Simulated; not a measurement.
# Ta2NF2 monolayer: phonon inputs changed, part 2 of 2

Which inputs matter for the phonons of Ta2NF2 monolayer, and which break the run?

DFT PBE, scalar-relativistic, plane waves, PAW.

So far, highest frequency on the path or at a solved wavevector (cm⁻¹): step 3 (response at finite wavevector) 612.

**5. Test: a typed displacement of 0.03 Å**

The change under test: a typed displacement of 0.03 Å. A short step drowns in force noise and a long one picks up anharmonic terms. Against the base run the input also has finite displacements, to which this key belongs, in place of linear response, in the unit cell.

The input, input.yaml:

```yaml
crystal:
  lattice:
    - [3.302644516, 0.0, 0.0]
    - [-1.651322258, 2.8601740505, 0.0]
    - [0.0, 0.0, 33.2]
  atoms:
    - { symbol: "N", position: [0.0, 0.0, 0.3012048193] }
    - { symbol: Ta, position: [0.3333333333, 0.6666666667, 0.3310637257] }
    - { symbol: Ta, position: [0.6666666667, 0.3333333333, 0.2713459129] }
    - { symbol: F, position: [0.6666666667, 0.3333333333, 0.3712001814] }
    - { symbol: F, position: [0.3333333333, 0.6666666667, 0.2312094572] }
  periodic: [true, true, false]
kpoints:
  mp_grid: { grid: [12, 12, 1] }
hamiltonian:
  xc: pbe
scf:
  occupations: { method: methfessel_paxton, width: 0.15 }
output:
  eigenvalues: true
phonons:
  method: fd
  supercell: [1, 1, 1]
  amplitude: 0.03
```

The run is started by

```
$ dft run input.yaml --threads 8 --pin off --max-ram 14336MiB --backend cpu --events-out ev --progress --plain --runs-dir out
```

Numbers of over 12 decimals in the logs are rounded to 6 here.

Output:

```text
[...]
Crystal: 5 atoms, lattice volume = 313.612 Å³
Basis set: ecut = 420 eV, 6243 PW (Γ), exchange–correlation on 48×48×450 points (8 copies of the dense FFT grid, shifted against one another)
Bands: 28, of which v1, the nominal top of the filled ones, is band 23 counted from 1 (22 counted from 0)
Symmetry: 12 space group operations
k-points: 19 of 144
[...]
SCF iter   1: F=—  HF=-21867.251192 eV  |F-HF|=—  |Δ(HF+E_count)|=         —  Δρ=4.42e-3  dr2=6.06e-2  ethr=1.77e-3  ⟨swp⟩=11.5  Hψ=3816  notcnv=0
[...]
SCF iter   8: F=-21867.243129 eV  HF=-21867.243129 eV  |F-HF|=5.80e-9  |Δ(HF+E_count)|=   4.52e-8  S|Δr|=    0.00e0  Δρ=3.17e-7  dr2=1.36e-10  ethr=2.22e-12  ⟨swp⟩=18.5  Hψ=3974  notcnv=0
SCF 1 converged in 8 iterations: F = -21867.243129 eV  dr2 = 1.36e-10
[...]
Symmetry: 2 space group operations
k-points: 43 of 144 (time reversal used)
[...]
iter 1 solved again at ethr=1.08e-5 eV; its pass at ethr=3.10e-3 eV (dr2=4.85e-3 eV) is discarded
[...]
SCF iter   8: F=-21867.234845 eV  HF=-21867.234845 eV  |F-HF|=3.27e-11  |Δ(HF+E_count)|=   2.74e-9  S|Δr|=    0.00e0  Δρ=7.43e-8  dr2=9.73e-12  ethr=1.00e-12  ⟨swp⟩=9.6  Hψ=7590  notcnv=0
SCF 2 converged in 8 iterations: F = -21867.234845 eV  dr2 = 9.73e-12
Symmetry: 6 space group operations
k-points: 19 of 144 (time reversal used)
[...]
SCF iter   9: F=-21867.239201 eV  HF=-21867.239201 eV  |F-HF|=1.49e-10  |Δ(HF+E_count)|=   6.15e-9  S|Δr|=    0.00e0  Δρ=1.64e-7  dr2=8.07e-11  ethr=1.00e-12  ⟨swp⟩=9.4  Hψ=3442  notcnv=0
SCF 3 converged in 9 iterations: F = -21867.239201 eV  dr2 = 8.07e-11
[...]
SCF iter   6: F=-21867.239201 eV  HF=-21867.239201 eV  |F-HF|=4.18e-10  |Δ(HF+E_count)|=   1.63e-8  S|Δr|=    0.00e0  Δρ=2.07e-7  dr2=8.29e-11  ethr=1.00e-12  ⟨swp⟩=10.1  Hψ=3498  notcnv=0
SCF 4 converged in 6 iterations: F = -21867.239201 eV  dr2 = 8.29e-11
[...]
SCF iter   8: F=-21867.241214 eV  HF=-21867.241214 eV  |F-HF|=6.91e-10  |Δ(HF+E_count)|=   9.17e-9  S|Δr|=    0.00e0  Δρ=1.90e-7  dr2=6.61e-11  ethr=1.00e-12  ⟨swp⟩=10.2  Hψ=8049  notcnv=0
SCF 5 converged in 8 iterations: F = -21867.241214 eV  dr2 = 6.61e-11
[...]
SCF iter   6: F=-21867.241381 eV  HF=-21867.241381 eV  |F-HF|=1.64e-10  |Δ(HF+E_count)|=   3.69e-9  S|Δr|=    0.00e0  Δρ=1.74e-7  dr2=5.24e-11  ethr=1.00e-12  ⟨swp⟩=7.0  Hψ=7746  notcnv=0
SCF 6 converged in 6 iterations: F = -21867.241381 eV  dr2 = 5.24e-11
[...]
SCF iter   8: F=-21867.235630 eV  HF=-21867.235630 eV  |F-HF|=5.89e-10  |Δ(HF+E_count)|=   1.41e-8  S|Δr|=    0.00e0  Δρ=1.76e-7  dr2=9.53e-11  ethr=1.00e-12  ⟨swp⟩=7.2  Hψ=8359  notcnv=0
SCF 7 converged in 8 iterations: F = -21867.235630 eV  dr2 = 9.53e-11
[...]
SCF iter   8: F=-21867.235529 eV  HF=-21867.235529 eV  |F-HF|=0.00e0  |Δ(HF+E_count)|=  5.46e-11  S|Δr|=    0.00e0  Δρ=1.70e-8  dr2=6.29e-13  ethr=1.00e-12  ⟨swp⟩=6.5  Hψ=5201  notcnv=0
SCF 8 converged in 8 iterations: F = -21867.235529 eV  dr2 = 6.29e-13
SCF converged after 8 iterations
[...]
Free energy (F): -21867.243129 eV
[...]
Internal energy: -21867.244980 eV  (E = F + TS)
E sigma→0 (E₀):  -21867.243592 eV
Entropy (-TS):   0.001852 eV (0.370 meV/atom)
Fermi energy:    -3.644229 eV
[...]
--- Forces (eV/Å), atoms counted from 1 ---
  atom   1  N      0.00000000     0.00000000     0.00000000
  atom   2  Ta    -0.00000000     0.00000000     0.00010102
  atom   3  Ta    -0.00000000    -0.00000000    -0.00010102
  atom   4  F     -0.00000000    -0.00000000    -0.00005376
  atom   5  F      0.00000000     0.00000000     0.00005376
  max |Σ_I F_I| component: 1.85e-17 eV/Å
--- Band table (eV; the first three rows and the last of 19) ---
  k-point 0: bands = [... 19 lower, -9.9908, -6.0481, -6.0481, -4.3233, -3.7453, -2.4446, -1.9990, -1.9990, ... 1 higher]
  k-point 1: bands = [... 19 lower, -9.9624, -6.2098, -5.9122, -4.1401, -3.4234, -2.6569, -2.4450, -2.0153, ... 1 higher]
  k-point 2: bands = [... 19 lower, -9.9438, -6.5331, -5.5307, -3.9745, -2.9553, -2.7573, -2.4908, -1.9766, ... 1 higher]
  k-point 18: bands = [... 19 lower, -10.1103, -5.2577, -5.2577, -5.1734, -1.5991, -1.5991, -1.2743, -0.4684, ... 1 higher]
--- Phonons: 7 displaced members + reference (amplitude 0.03 Å, Σ member SCF iterations 53) ---
  symmetry images taken by strict's conditions (phonons.symmetry_images: auto; settled by no image being taken that strict refuses)
  ASR residual: 1.376e-2 → 0.000e0 eV/Å²; symmetrization residual: 1.817e-2 eV/Å²
  largest component of a force at the reference: 1.0e-4 eV/Å
  ASR residual per site (eV/Å²): 1.38e-2 8.30e-3 8.30e-3 9.06e-3 9.06e-3
[...]
zero-point energy: 0.237633 eV/cell   skipped modes (ω ≤ 0): 3   left out of the sums: 4.54e-4 of the cell's modes: C_V's classical limit lies that fraction below 3 k_B per atom; for a crystal, a wire or a layer, F and S can be off by more, and a phonons.interpolated_qmesh denser along its periods is the remedy for the sampling
```

It took 27 s on 8 threads of Arm Neoverse V2, shared host; peak memory 0.9 GiB.

Numbers from this step:

* sum-rule residual before enforcement: 0.01376 eV/Å²
* highest optical mode at the zone centre (no LO-TO term): 608.8 cm⁻¹
* lowest optical zone-centre mode: 106.9 cm⁻¹

Patterns of degenerate modes are one choice out of their space. Modes at Γ, with each element's share of the kinetic energy:

| mode | frequency (cm⁻¹) | symmetry | N % | Ta % | F % |
| --- | --- | --- | --- | --- | --- |
| 1 | 0.0 | acoustic | 3 | 87 | 9 |
| 2 | 0.0 | acoustic | 3 | 87 | 9 |
| 3 | 0.0 | acoustic | 3 | 87 | 9 |
| 4 | 106.9 | Eg | 0 | 74 | 26 |
| 5 | 106.9 | Eg | 0 | 74 | 26 |
| 6 | 179.8 | Eu | 0 | 9 | 91 |
| 7 | 179.8 | Eu | 0 | 9 | 91 |
| 8 | 193.6 | Eg | 0 | 26 | 74 |
| 9 | 193.6 | Eg | 0 | 26 | 74 |
| 10 | 228.6 | A1g | 0 | 81 | 19 |
| 11 | 343.5 | A2u | 9 | 12 | 79 |
| 12 | 360.6 | A1g | 0 | 19 | 81 |
| 13 | 425.5 | A2u | 88 | 1 | 12 |
| 14 | 608.8 | Eu | 96 | 4 | 0 |
| 15 | 608.8 | Eu | 96 | 4 | 0 |

With finite displacements and a typed displacement of 0.03 Å in place of linear response, the modes at Γ move by up to 1.1 cm⁻¹.

**6. Test: response accuracy low**

The change under test: response accuracy low. The key sets when the response loops end. Against the base run the input also has a 2×2×1 q mesh.

Changes to input.yaml since step 5:

```diff
@@ -21,4 +21,12 @@
 phonons:
-  method: fd
-  supercell: [1, 1, 1]
-  amplitude: 0.03
+  method: dfpt
+  qmesh: [2, 2, 1]
+  temperatures: { t_max: 1000, t_step: 50 }
+  qpath:
+    path:
+      - [0.0, 0.0, 0.0]
+      - [0.5, 0.0, 0.0]
+      - [0.33333333, 0.33333333, 0.0]
+      - [0.0, 0.0, 0.0]
+    npoints: 10
+  response_accuracy: low
```

Output:

```text
[...]
Crystal: 5 atoms, lattice volume = 313.612 Å³
Basis set: ecut = 420 eV, 6243 PW (Γ), exchange–correlation on 48×48×450 points (8 copies of the dense FFT grid, shifted against one another)
Bands: 28, of which v1, the nominal top of the filled ones, is band 23 counted from 1 (22 counted from 0)
Symmetry: 12 space group operations
k-points: 19 of 144 (irreducible under 6 space group operations, time reversal used)
[...]
SCF iter   1: F=—  HF=-21867.251198 eV  |F-HF|=—  |Δ(HF+E_count)|=         —  Δρ=4.42e-3  dr2=6.06e-2  ethr=1.77e-3  ⟨swp⟩=11.5  Hψ=3816  notcnv=0
[...]
SCF iter  10: F=-21867.243129 eV  HF=-21867.243129 eV  |F-HF|=6.18e-11  |Δ(HF+E_count)|=  1.64e-10  S|Δr|=    0.00e0  Δρ=1.50e-8  dr2=5.35e-13  ethr=1.00e-12  ⟨swp⟩=9.6  Hψ=3353  notcnv=0
SCF 1 converged in 10 iterations: F = -21867.243129 eV  dr2 = 5.35e-13
[...]
SCF converged after 10 iterations
[...]
Free energy (F): -21867.243129 eV
[...]
Internal energy: -21867.244980 eV  (E = F + TS)
E sigma→0 (E₀):  -21867.243592 eV
Entropy (-TS):   0.001852 eV (0.370 meV/atom)
Fermi energy:    -3.644236 eV
[...]
--- Band table (eV; the first three rows and the last of 19) ---
  k-point 0: bands = [... 19 lower, -9.9908, -6.0481, -6.0481, -4.3233, -3.7453, -2.4446, -1.9990, -1.9990, ... 1 higher]
  k-point 1: bands = [... 19 lower, -9.9624, -6.2098, -5.9122, -4.1401, -3.4234, -2.6569, -2.4450, -2.0153, ... 1 higher]
  k-point 2: bands = [... 19 lower, -9.9438, -6.5332, -5.5308, -3.9745, -2.9553, -2.7573, -2.4908, -1.9766, ... 1 higher]
  k-point 18: bands = [... 19 lower, -10.1103, -5.2577, -5.2577, -5.1734, -1.5991, -1.5991, -1.2743, -0.4684, ... 1 higher]
[...]
ASR residual: 5.881e-5 → 0.000e0 eV/Å²; symmetrization residual: 4.394e-5 eV/Å²
[...]
ASR residual per site (eV/Å²): 5.34e-5 5.88e-5 4.73e-5 2.75e-5 3.89e-5
[...]
--- Phonons (arbitrary-q DFPT): 2 irreducible q on the 2×2×1 mesh ---
[...]
interpolated dispersion: 31 rows × 15 modes
[...]
```

Wall time 2 min (8 threads); peak memory 1.7 GiB.

This step gave:

| Quantity | Value |
| --- | --- |
| sum-rule residual before enforcement | 5.88e-5 eV/Å² |
| highest frequency on the path or at a solved wavevector | 608.7 cm⁻¹ |
| highest optical mode at the zone centre (no LO-TO term) | 608.7 cm⁻¹ |
| lowest optical zone-centre mode | 107.8 cm⁻¹ |

Frequencies (cm⁻¹) solved at each irreducible wavevector; negative means imaginary. Frequencies by wavevector, by row:

| q in reciprocal lattice units | star | mode 1 | mode 2 | mode 3 | mode 4 | mode 13 | mode 14 | mode 15 |
| --- | --- | --- | --- | --- | --- | --- | --- | --- |
| 0 0 0 | 1 | 0 | 0 | 0 | 107.8 | 425.7 | 608.7 | 608.7 |
| 0 -0.5 0 | 3 | -124.1 | -33.6 | 100.2 | 123.9 | 401.9 | 585.2 | 602 |

Patterns of degenerate modes are one choice out of their space. The modes at Γ (shares of kinetic energy by element, %):

| mode | frequency (cm⁻¹) | symmetry | N % | Ta % | F % |
| --- | --- | --- | --- | --- | --- |
| 1 | 0.0 | acoustic | 3 | 87 | 9 |
| 2 | 0.0 | acoustic | 3 | 87 | 9 |
| 3 | 0.0 | acoustic | 3 | 87 | 9 |
| 4 | 107.8 | Eg | 0 | 73 | 27 |
| 5 | 107.8 | Eg | 0 | 73 | 27 |
| 6 | 179.2 | Eu | 0 | 9 | 91 |
| 7 | 179.2 | Eu | 0 | 9 | 91 |
| 8 | 193.2 | Eg | 0 | 27 | 73 |
| 9 | 193.2 | Eg | 0 | 27 | 73 |
| 10 | 229.6 | A1g | 0 | 80 | 20 |
| 11 | 343.4 | A2u | 9 | 12 | 79 |
| 12 | 360.8 | A1g | 0 | 20 | 80 |
| 13 | 425.7 | A2u | 88 | 1 | 12 |
| 14 | 608.7 | Eu | 96 | 4 | 0 |
| 15 | 608.7 | Eu | 96 | 4 | 0 |

With response accuracy low the modes at Γ move by less than 0.1 cm⁻¹.

**7. Outcome**

| Quantity | Value |
| --- | --- |
| highest optical mode at the zone centre (no LO-TO term), base | 609 cm⁻¹ |
| lowest optical zone-centre mode, base | 108 cm⁻¹ |
| highest optical mode at the zone centre (no LO-TO term), a typed displacement of 0.03 Å | 609 cm⁻¹ |
| lowest optical zone-centre mode, a typed displacement of 0.03 Å | 107 cm⁻¹ |
| highest optical mode at the zone centre (no LO-TO term), response accuracy low | 609 cm⁻¹ |
| lowest optical zone-centre mode, response accuracy low | 108 cm⁻¹ |

What this shows: Of the tests that ran, the largest move (1.1 cm⁻¹) comes with a typed displacement of 0.03 Å. With three SCF iterations the run did not converge: too few SCF iterations. With finite displacements and a typed displacement of 0.03 Å in place of linear response, the modes at Γ move by up to 1.1 cm⁻¹. With response accuracy low the modes at Γ move by less than 0.1 cm⁻¹. The base run itself has imaginary modes: it ran to its end, but the structure is not a minimum. With no gap, or one that is small against the smearing, the frequencies hang on the k mesh and the smearing, most of all near Kohn anomalies. The phonon runs are without spin polarisation, although the cell has an odd electron count. In a sheet or slab the interpolated bending branch near Γ is rough, since the rotational sum rule isn't imposed. Spin-orbit coupling is left out, which can matter for the heavy elements here. A phonon run warned that its eigensolver left some bands unconverged in a pass. The starting cell was built on a prototype and not taken from a measurement. These are harmonic frequencies at zero temperature: anharmonic shifts, linewidths and thermal expansion are left out.

[Logs are printed without paths, hosts, clocks, repeated set-up lines and the standing remarks that a program may print on its own settings, such as how far it seeks lower states.]

[Hosts, paths, dates, database ids (printed as entryN), source tags and the programs' standing remarks are cut or masked in the printed files.]
